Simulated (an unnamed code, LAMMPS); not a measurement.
# Amorphous Ge (61 atoms): cost and accuracy of settings, part 2 of 3

One fixed geometry of amorphous Ge (61 atoms) is solved on a ladder of settings. A setting counts as converged where the r.m.s. difference of forces stays under 1 % of the r.m.s. force.

unnamed code; Kohn-Sham DFT, PBE, PAW (set soft_2), plane waves.

The cell: 61 Ge. The quench rate of 6 K/ps far exceeds what a furnace or splat quench reaches. The starting topology of bonds comes from the classical model. Only the Γ point is sampled in the main run, in a cell whose shortest periodic width is 11 Å.

So far. Step 4 (Functional r2SCAN (500 eV)): Forces differ from the reference by 98 meV/Å r.m.s., 20 % of their size; the pressure by -2.6 GPa.

### Step 5. K-mesh 2×2×2

A denser mesh tests the sampling of the Brillouin zone.

This step: Kohn-Sham DFT, PBE, PAW (set soft_2), plane waves (unnamed code).

Contents of input.yaml:

```yaml
crystal:
  lattice:
    - [11.2075, 0.0, 0.0]
    - [0.0, 11.2075, 0.0]
    - [0.0, 0.0, 11.2075]
  atoms:
    [... the 61 atom lines of step 3 ...]
kpoints:
  mp_grid: { grid: [2, 2, 2] }
hamiltonian:
  xc: pbe
scf:
  occupations: { method: gaussian, width: 0.05 }
output:
  forces: true
  stress: true
  populations: true
  dos:
    method: { smearing: { sigma: 0.08 } }
    de: 0.1
    projected: { site_lists: { Ge: [Ge] } }
  eigenvalues: true
```

Launch:

```
$ dft run input.yaml --threads 4 --pin off --max-ram 8192MiB --backend cpu --events-out ev --progress --plain --runs-dir out
```

Numbers of over 12 decimals in the logs are rounded to 6 here.

Output:

```text
[...]
Crystal: 61 atoms, lattice volume = 1407.752 Å³
Basis set: ecut = 420 eV, 27609 PW (Γ), exchange–correlation on 150×150×150 points (8 copies of the dense FFT grid, shifted against one another)
Bands: 513, of which v1, the nominal top of the filled ones, is band 427 counted from 1 (426 counted from 0)
Symmetry: 1 space group operations
[...]
k-points: 8
[...]
SCF iter   1: F=—  HF=-261978.384676 eV  |F-HF|=—  |Δ(HF+E_count)|=         —  Δρ=2.30e-3  dr2=2.77e-1  ethr=1.77e-3  ⟨swp⟩=5.8  Hψ=14259  notcnv=0  defer=106
[...]
SCF iter   8: F=—  HF=-261978.318441 eV  |F-HF|=—  |Δ(HF+E_count)|=   1.90e-7  Δρ=2.48e-6  dr2=1.77e-7  ethr=1.83e-10  ⟨swp⟩=2.0  Hψ=6872  notcnv=0  defer=622
SCF iter   9: F=-261978.318441 eV  HF=-261978.318441 eV  |F-HF|=1.26e-8  |Δ(HF+E_count)|=   2.10e-9  Δρ=9.54e-7  dr2=2.40e-8  ethr=1.17e-11  ⟨swp⟩=7.9  Hψ=16804  notcnv=0
SCF 1 converged in 9 iterations: F = -261978.318441 eV  dr2 = 2.40e-8
[...]
SCF converged after 9 iterations
Free energy (F): -261978.318441 eV
[...]
Internal energy: -261978.294526 eV  (E = F + TS)
E sigma→0 (E₀):  -261978.306484 eV
Entropy (-TS):   -0.023915 eV (-0.392 meV/atom)
Fermi energy:    8.112213 eV
[...]
Σ components = -261978.318441   (vs F -261978.318441, Δ=0.00e0)
--- Forces (eV/Å), atoms counted from 1 ---
  atom   1  Ge    -0.14096651    -0.17785963    -0.21639665
  atom   2  Ge    -0.05818565    -0.60300678     0.48916867
  atom   3  Ge     0.04886543     0.53429159     0.64569118
  atom   4  Ge     0.70278770     1.10340368     0.66330640
[...]
atom  61  Ge     0.37220606     0.72809678     0.32614640
  max |Σ_I F_I| component: 1.01e-5 eV/Å
--- Stress (GPa, compression-positive) ---
        1.806096       0.554851       0.777890
        0.554851       3.859869      -0.737755
        0.777890      -0.737755       4.344741
  P = ⅓ Tr σ = 3.3369 GPa (33.369 kbar)
--- Band table (eV; the first three rows and the last of 8) ---
[...]
--- Löwdin populations: 61 sites ---
  site symbol       q [e]
     0     Ge     13.9890
     1     Ge     13.9859
     2     Ge     13.9638
[...]
60     Ge     13.9719
  spilling = 0.001723 (of n_electrons = 854.000000)
```

It took 5.3 min on 4 threads of Arm Neoverse V2, shared host; peak memory 6 GiB; 18 min of CPU time.

The program notes that it cut back its work space to fit the memory limit.

Forces differ from the reference by 161 meV/Å r.m.s., 33 % of their size, far over a tolerance of 1 %; the energy by -32 meV/atom and the pressure by -0.50 GPa. It took 5.3 min and 9 cycles; the reference's time can't be set against it, since the two runs asked for unlike analyses. This is the tighter run, so the reference isn't converged in this setting (nor is this run shown to be).

### Step 6. Functional BLYP

BLYP pairs Becke exchange with LYP correlation, a common choice for molecules and liquids; it tends to underbind solids.

This step: Kohn-Sham DFT, BLYP, PAW (set soft_2), plane waves (unnamed code).

input.yaml, the sections that differ from step 5:

```yaml
kpoints:
  mp_grid: { grid: [1, 1, 1] }
hamiltonian:
  xc: blyp
output:
  forces: true
  stress: true
  populations: true
  dos:
    method: { smearing: { sigma: 0.1 } }
    de: 0.1
    projected: { site_lists: { Ge: [Ge] } }
  eigenvalues: true
# crystal, scf: as in step 5
```

Output:

```text
[...]
Crystal: 61 atoms, lattice volume = 1407.752 Å³
Basis set: ecut = 420 eV, 27609 PW (Γ), exchange–correlation on 150×150×150 points (8 copies of the dense FFT grid, shifted against one another)
Bands: 513, of which v1, the nominal top of the filled ones, is band 427 counted from 1 (426 counted from 0)
Symmetry: 1 space group operations
[...]
k-points: 1
[...]
SCF iter   1: F=—  HF=-262598.034334 eV  |F-HF|=—  |Δ(HF+E_count)|=         —  Δρ=7.73e-3  dr2=1.68e0  ethr=1.77e-3  ⟨swp⟩=5.0  Hψ=1675  notcnv=0  defer=52
[...]
SCF iter   9: F=—  HF=-262597.565528 eV  |F-HF|=—  |Δ(HF+E_count)|=   1.40e-7  Δρ=3.31e-6  dr2=3.33e-7  ethr=2.80e-10  ⟨swp⟩=2.0  Hψ=866  notcnv=0  defer=76
SCF iter  10: F=-262597.565528 eV  HF=-262597.565528 eV  |F-HF|=4.10e-8  |Δ(HF+E_count)|=   1.65e-8  Δρ=1.26e-6  dr2=5.91e-8  ethr=1.17e-11  ⟨swp⟩=10.0  Hψ=2218  notcnv=0
SCF 1 converged in 10 iterations: F = -262597.565528 eV  dr2 = 5.91e-8
[...]
SCF converged after 10 iterations
Free energy (F): -262597.565528 eV
[...]
Internal energy: -262597.524553 eV  (E = F + TS)
E sigma→0 (E₀):  -262597.545040 eV
Entropy (-TS):   -0.040975 eV (-0.672 meV/atom)
Fermi energy:    8.472658 eV
[...]
Σ components = -262597.565528   (vs F -262597.565528, Δ=0.00e0)
--- Forces (eV/Å), atoms counted from 1 ---
  atom   1  Ge    -0.33961694    -0.20801057    -0.39772609
  atom   2  Ge    -0.21947788    -0.66002470     0.58529243
  atom   3  Ge     0.19752323     0.43679153     0.81435926
  atom   4  Ge     0.44723003     0.97659672     0.51565915
[...]
atom  61  Ge     0.51123137     0.88823263     0.28510735
  max |Σ_I F_I| component: 1.46e-5 eV/Å
--- Stress (GPa, compression-positive) ---
        5.164900       0.401017       1.124231
        0.401017       9.009663      -0.607963
        1.124231      -0.607963       9.024693
  P = ⅓ Tr σ = 7.7331 GPa (77.331 kbar)
--- Band table (eV) ---
[...]
--- Löwdin populations: 61 sites ---
  site symbol       q [e]
     0     Ge     13.9777
     1     Ge     13.9619
     2     Ge     13.9676
[...]
60     Ge     13.9755
  spilling = 0.001740 (of n_electrons = 854.000000)
```

Wall time 27 s (4 threads); peak memory 2.1 GiB.

Forces differ from the reference by 37 meV/Å r.m.s., 7.6 % of their size; the pressure by +3.9 GPa.

### Step 7. Cutoff 500 eV

A higher cutoff tests whether the basis of the reference is converged. It goes from 420 to 500 eV.

This step: Kohn-Sham DFT, PBE, PAW (set soft_2), plane waves (unnamed code).

input.yaml, as its differences from that of step 6:

```diff
@@ -10,3 +10,3 @@
 hamiltonian:
-  xc: blyp
+  xc: pbe
 scf:
@@ -16,3 +16,3 @@
   stress: true
-  populations: true
+  populations: intrinsic
   dos:
@@ -22 +22,3 @@
   eigenvalues: true
+basis:
+  ecutwfc: "500 eV"
```

Output:

```text
[...]
Crystal: 61 atoms, lattice volume = 1407.752 Å³
Basis set: ecut = 500 eV, 35729 PW (Γ), exchange–correlation on 180×180×180 points (8 copies of the dense FFT grid, shifted against one another)
Bands: 513, of which v1, the nominal top of the filled ones, is band 427 counted from 1 (426 counted from 0)
Symmetry: 1 space group operations
[...]
k-points: 1
[...]
SCF iter   1: F=—  HF=-261976.598693 eV  |F-HF|=—  |Δ(HF+E_count)|=         —  Δρ=4.30e-3  dr2=1.03e0  ethr=1.77e-3  ⟨swp⟩=6.0  Hψ=1822  notcnv=0
[...]
SCF iter   9: F=—  HF=-261976.410815 eV  |F-HF|=—  |Δ(HF+E_count)|=   3.94e-8  Δρ=1.87e-6  dr2=1.03e-7  ethr=8.92e-11  ⟨swp⟩=2.0  Hψ=860  notcnv=0  defer=80
SCF iter  10: F=-261976.410815 eV  HF=-261976.410815 eV  |F-HF|=1.11e-8  |Δ(HF+E_count)|=  9.60e-10  Δρ=6.30e-7  dr2=1.42e-8  ethr=1.17e-11  ⟨swp⟩=8.0  Hψ=2187  notcnv=0
SCF 1 converged in 10 iterations: F = -261976.410815 eV  dr2 = 1.42e-8
[...]
SCF converged after 10 iterations
Free energy (F): -261976.410815 eV
[...]
Internal energy: -261976.372979 eV  (E = F + TS)
E sigma→0 (E₀):  -261976.391897 eV
Entropy (-TS):   -0.037836 eV (-0.620 meV/atom)
Fermi energy:    8.058898 eV
[...]
Σ components = -261976.410815   (vs F -261976.410815, Δ=0.00e0)
--- Forces (eV/Å), atoms counted from 1 ---
  atom   1  Ge    -0.35081679    -0.22094897    -0.35745348
  atom   2  Ge    -0.20004284    -0.64880004     0.55657299
  atom   3  Ge     0.23857070     0.42036247     0.81362083
  atom   4  Ge     0.45165043     0.96251118     0.51655452
[...]
atom  61  Ge     0.55368284     0.82197633     0.25532137
  max |Σ_I F_I| component: 7.91e-6 eV/Å
--- Stress (GPa, compression-positive) ---
        1.250401       0.402628       1.127914
        0.402628       5.117197      -0.624257
        1.127914      -0.624257       5.131360
  P = ⅓ Tr σ = 3.8330 GPa (38.330 kbar)
--- Band table (eV) ---
[...]
--- intrinsic populations: 61 sites ---
  site symbol       q [e]
     0     Ge     13.9965
     1     Ge     13.9838
     2     Ge     13.9909
[...]
60     Ge     14.0016
  spilling = 0.000000 (of n_electrons = 854.000000)
```

Wall time 34 s (4 threads); peak memory 2.7 GiB.

Forces differ from the reference by 0.05 meV/Å r.m.s., 0.010 % of their size, well within a tolerance of 1 %; the energy by -0.95 meV/atom.

### Step 8. RPW86 exchange with PBE correlation+rVV10

The model changes to rPW86 exchange with PBE correlation+rVV10: the semilocal functional is swapped along with the treatment of dispersion, so the differences belong to both.

This step: Kohn-Sham DFT, rPW86 exchange with PBE correlation+rVV10, PAW (set soft_2), plane waves (unnamed code).

input.yaml, the sections that differ from step 7:

```yaml
hamiltonian:
  xc: { exchange: rpw86, correlation: pbe }
  dispersion: rvv10
output:
  forces: true
  stress: true
  populations: true
  dos:
    method: { smearing: { sigma: 0.08 } }
    de: 0.1
    projected: { site_lists: { Ge: [Ge] } }
  eigenvalues: true
# crystal, kpoints, scf: as in step 7
# basis: removed
```

Output:

```text
[...]
Crystal: 61 atoms, lattice volume = 1407.752 Å³
Basis set: ecut = 420 eV, 27609 PW (Γ), exchange–correlation on 180×180×180 points (8 copies of the dense FFT grid, shifted against one another)
Bands: 513, of which v1, the nominal top of the filled ones, is band 427 counted from 1 (426 counted from 0)
Symmetry: 1 space group operations
[...]
k-points: 1
[... 2 lines on functional and potentials left out ...]
rVV10 density: all electrons in the spheres
[...]
SCF iter   1: F=—  HF=-263706.708063 eV  |F-HF|=—  |Δ(HF+E_count)|=         —  Δρ=8.36e-3  dr2=1.18e0  ethr=1.77e-3  ⟨swp⟩=6.0  Hψ=1718  notcnv=0
[...]
SCF iter   8: F=—  HF=-263706.227345 eV  |F-HF|=—  |Δ(HF+E_count)|=   6.18e-7  Δρ=5.36e-6  dr2=8.28e-7  ethr=8.79e-10  ⟨swp⟩=2.0  Hψ=597  notcnv=0  defer=80
SCF iter   9: F=-263706.227345 eV  HF=-263706.227345 eV  |F-HF|=6.41e-8  |Δ(HF+E_count)|=   1.49e-8  Δρ=1.90e-6  dr2=9.91e-8  ethr=1.17e-11  ⟨swp⟩=7.0  Hψ=2509  notcnv=0
SCF 1 converged in 9 iterations: F = -263706.227345 eV  dr2 = 9.91e-8
[...]
SCF converged after 9 iterations
Free energy (F): -263706.227345 eV
[...]
Internal energy: -263706.190824 eV  (E = F + TS)
E sigma→0 (E₀):  -263706.209084 eV
Entropy (-TS):   -0.036521 eV (-0.599 meV/atom)
Fermi energy:    8.084977 eV
[...]
Σ components = -263706.227345   (vs F -263706.227345, Δ=0.00e0)
--- Forces (eV/Å), atoms counted from 1 ---
  atom   1  Ge    -0.31781464    -0.20096867    -0.43497089
  atom   2  Ge    -0.19826442    -0.70172921     0.58098560
  atom   3  Ge     0.20614622     0.42968175     0.84596882
  atom   4  Ge     0.44817146     0.97636143     0.47081385
[...]
atom  61  Ge     0.47683505     0.91710885     0.30697721
  max |Σ_I F_I| component: 5.34e-6 eV/Å
--- Stress (GPa, compression-positive) ---
        2.954207       0.450939       1.115721
        0.450939       6.802205      -0.613119
        1.115721      -0.613119       6.818456
  P = ⅓ Tr σ = 5.5250 GPa (55.250 kbar)
--- Band table (eV) ---
[...]
--- Löwdin populations: 61 sites ---
  site symbol       q [e]
     0     Ge     13.9808
     1     Ge     13.9627
     2     Ge     13.9680
[...]
60     Ge     13.9788
  spilling = 0.001646 (of n_electrons = 854.000000)
```

The job ended after 37 s (4 threads; peak memory 2.6 GiB; 2.4 min of CPU time).

Keys that differ from the reference: hamiltonian.dispersion = "rvv10", hamiltonian.xc removed, hamiltonian.xc.correlation = "pbe" and hamiltonian.xc.exchange = "rpw86".

Forces differ from the reference by 46 meV/Å r.m.s., 9.4 % of their size; the pressure by +1.7 GPa.

### Step 9. Cutoff 300 eV

A lower cutoff means fewer plane waves; the question is what that does to the forces. It goes from 420 to 300 eV.

This step: Kohn-Sham DFT, PBE, PAW (set soft_2), plane waves (unnamed code).

input.yaml, the sections that differ from step 8:

```yaml
hamiltonian:
  xc: pbe
output:
  forces: true
  stress: true
  populations: true
  dos:
    method: { smearing: { sigma: 0.15 } }
    de: 0.1
    projected: { site_lists: { Ge: [Ge] } }
  eigenvalues: true
basis:
  ecutwfc: "300 eV"
# crystal, kpoints, scf: as in step 8
```

Output:

```text
Warning: basis.ecutwfc = 300 eV is below the records' recommended 420 eV, and the density's cutoff is lower with it unless basis.ecutrho_ratio is high enough to keep the records' density cutoff: compare with a run at a higher cutoff
[...]
Crystal: 61 atoms, lattice volume = 1407.752 Å³
Basis set: ecut = 300 eV, 16663 PW (Γ), exchange–correlation on 128×128×128 points (8 copies of the dense FFT grid, shifted against one another)
Bands: 513, of which v1, the nominal top of the filled ones, is band 427 counted from 1 (426 counted from 0)
Symmetry: 1 space group operations
[...]
k-points: 1
[...]
SCF iter   1: F=—  HF=-261969.036830 eV  |F-HF|=—  |Δ(HF+E_count)|=         —  Δρ=4.48e-3  dr2=1.03e0  ethr=1.77e-3  ⟨swp⟩=5.0  Hψ=1659  notcnv=0  defer=63
[...]
SCF iter  10: F=-261968.589781 eV  HF=-261968.589781 eV  |F-HF|=1.23e-8  |Δ(HF+E_count)|=   8.59e-9  Δρ=6.49e-7  dr2=1.63e-8  ethr=1.17e-11  ⟨swp⟩=9.0  Hψ=2135  notcnv=0
SCF 1 converged in 10 iterations: F = -261968.589781 eV  dr2 = 1.63e-8
[...]
SCF converged after 10 iterations
Free energy (F): -261968.589781 eV
[...]
Internal energy: -261968.551920 eV  (E = F + TS)
E sigma→0 (E₀):  -261968.570851 eV
Entropy (-TS):   -0.037861 eV (-0.621 meV/atom)
Fermi energy:    8.054122 eV
[...]
--- Forces (eV/Å), atoms counted from 1 ---
  atom   1  Ge    -0.34341651    -0.21693648    -0.35643421
  atom   2  Ge    -0.20521141    -0.64217347     0.54923349
  atom   3  Ge     0.24185274     0.41248662     0.80259551
  atom   4  Ge     0.44368213     0.95026130     0.50580885
  atom   5  Ge    -0.30140092     0.45070185     0.04532705
  atom   6  Ge     0.27141326     0.04156231    -0.65919696
  atom   7  Ge     0.21275980    -0.23127816     0.29007024
  atom   8  Ge    -0.15488425     0.34466435    -0.40154799
  atom   9  Ge    -0.11568744     0.33459959     0.37196129
  atom  10  Ge    -0.06429399     0.69008274    -0.37607050
  atom  11  Ge     0.16700807    -0.05536728     0.04969814
  atom  12  Ge    -0.49408769     0.68021133    -0.17399759
  atom  13  Ge     0.35781559     0.40566545     0.43791639
  atom  14  Ge     0.81039505     0.07518319     0.96761626
[...]
atom  60  Ge    -0.01747790    -0.51598715     0.39642609
  atom  61  Ge     0.55045353     0.81333659     0.25809357
  max |Σ_I F_I| component: 6.41e-6 eV/Å
--- Stress (GPa, compression-positive) ---
        1.284983       0.394269       1.118051
        0.394269       5.142804      -0.614195
        1.118051      -0.614195       5.160336
  P = ⅓ Tr σ = 3.8627 GPa (38.627 kbar)
--- Band table (eV) ---
[...]
--- Löwdin populations: 61 sites ---
  site symbol       q [e]
     0     Ge     13.9746
     1     Ge     13.9608
     2     Ge     13.9686
[...]
60     Ge     13.9771
  spilling = 0.001710 (of n_electrons = 854.000000)
```

Elapsed: 17 s, on 4 threads; peak memory 1.4 GiB; 64 s of CPU time.

The program notes that the cutoff lies under the one recommended for these potentials.

Forces differ from the reference by 7.9 meV/Å r.m.s., 1.6 % of their size, over a tolerance of 1 %; the energy by +127 meV/atom and the pressure by +0.030 GPa. The setting is coarser than the default on purpose.

### Step 10. A repeat

The input is that of the reference in all keys that bear on the result, so the run is a repeat.

input.yaml, the sections that differ from step 9:

```yaml
output:
  forces: true
  stress: true
  populations: intrinsic
  dos:
    method: { smearing: { sigma: 0.08 } }
    de: 0.1
    projected: { site_lists: { Ge: [Ge] } }
  eigenvalues: true
# crystal, kpoints, hamiltonian, scf: as in step 9
# basis: removed
```

Output:

```text
[...]
Crystal: 61 atoms, lattice volume = 1407.752 Å³
Basis set: ecut = 420 eV, 27609 PW (Γ), exchange–correlation on 150×150×150 points (8 copies of the dense FFT grid, shifted against one another)
Bands: 513, of which v1, the nominal top of the filled ones, is band 427 counted from 1 (426 counted from 0)
Symmetry: 1 space group operations
[...]
k-points: 1
[...]
SCF iter   1: F=—  HF=-261976.542945 eV  |F-HF|=—  |Δ(HF+E_count)|=         —  Δρ=4.29e-3  dr2=1.03e0  ethr=1.77e-3  ⟨swp⟩=5.0  Hψ=1683  notcnv=0  defer=46
[...]
SCF iter  10: F=-261976.352609 eV  HF=-261976.352609 eV  |F-HF|=1.14e-8  |Δ(HF+E_count)|=   1.95e-9  Δρ=6.78e-7  dr2=1.48e-8  ethr=1.17e-11  ⟨swp⟩=8.0  Hψ=2198  notcnv=0
SCF 1 converged in 10 iterations: F = -261976.352609 eV  dr2 = 1.48e-8
[...]
SCF converged after 10 iterations
Free energy (F): -261976.352609 eV
[...]
Internal energy: -261976.314768 eV  (E = F + TS)
E sigma→0 (E₀):  -261976.333689 eV
Entropy (-TS):   -0.037841 eV (-0.620 meV/atom)
Fermi energy:    8.059175 eV
[...]
--- Forces (eV/Å), atoms counted from 1 ---
  atom   1  Ge    -0.35080085    -0.22090789    -0.35751175
  atom   2  Ge    -0.20003057    -0.64877132     0.55658656
  atom   3  Ge     0.23864076     0.42042867     0.81365903
  atom   4  Ge     0.45171446     0.96251705     0.51653432
  atom   5  Ge    -0.30695983     0.45733323     0.04535540
  atom   6  Ge     0.28222923     0.04770151    -0.66340122
  atom   7  Ge     0.21202182    -0.23013977     0.29992635
  atom   8  Ge    -0.15309770     0.34257162    -0.40778728
  atom   9  Ge    -0.11934134     0.32420243     0.37781790
  atom  10  Ge    -0.06237360     0.69419724    -0.38589401
  atom  11  Ge     0.15751879    -0.05761222     0.05283169
  atom  12  Ge    -0.51615396     0.68484288    -0.17363451
  atom  13  Ge     0.36084900     0.41258221     0.43887446
  atom  14  Ge     0.81956904     0.08981910     0.97262637
[...]
atom  60  Ge    -0.02293987    -0.52867050     0.39432540
  atom  61  Ge     0.55372045     0.82198433     0.25528592
  max |Σ_I F_I| component: 1.40e-5 eV/Å
--- Stress (GPa, compression-positive) ---
        1.249738       0.402727       1.127945
        0.402727       5.116856      -0.624187
        1.127945      -0.624187       5.131024
  P = ⅓ Tr σ = 3.8325 GPa (38.325 kbar)
--- Band table (eV) ---
[...]
--- intrinsic populations: 61 sites ---
  site symbol       q [e]
     0     Ge     13.9965
     1     Ge     13.9838
     2     Ge     13.9909
[...]
60     Ge     14.0016
  spilling = -0.000000 (of n_electrons = 854.000000)
```

Wall time 26 s (4 threads); peak memory 2.1 GiB; 1.7 min of CPU time.

Forces differ from the reference by 0.001 meV/Å r.m.s., 2.0e-4 % of their size.

### Step 11. What each setting buys

Each row is set against the plane-wave reference (Kohn-Sham DFT, PBE, PAW (set soft_2), plane waves; r.m.s. force component 0.489 eV/Å). Energies are set beside the reference only for runs with its functional, potentials and electron count. The program adds a Pulay correction for the finite basis to its stress, so pressure follows the cutoff otherwise than in a code without one. Times are for 4 threads of Arm Neoverse V2, shared host. The reference's time includes Bader charges, ELF and grids, which some other runs skip.

```tsv
run	Δ force, r.m.s. (meV/Å)	share of r.m.s. force (%)	Δ energy (meV/atom)	Δ pressure (GPa)	cycles	time	host memory (GiB)
reference	-	-	-	-	10	3.5 min	2.1
functional r2SCAN (500 eV)	97.9	20.0	-	-2.62	12	78 s	4.5
k-mesh 2×2×2	161	32.9	-32.2	-0.496	9	5.3 min	6.0
functional BLYP	37.0	7.56	-	3.90	10	27 s	2.1
cutoff 500 eV	0.05	0.0103	-0.954	4.0e-4	10	34 s	2.7
rPW86 exchange with PBE correlation+rVV10	46.1	9.42	-	1.69	9	37 s	2.6
cutoff 300 eV	7.92	1.62	127	0.0302	10	17 s	1.4
repeat of the reference	0.001	2.0e-4	0	0	10	26 s	2.1
```

(Continued in part 3 of 3.)

[Logs are printed without paths, hosts, clocks, repeated set-up lines and the standing remarks that a program may print on its own settings, such as how far it seeks lower states.]

[Hosts, paths, dates, database ids (printed as entryN), source tags and the programs' standing remarks are cut or masked in the printed files.]
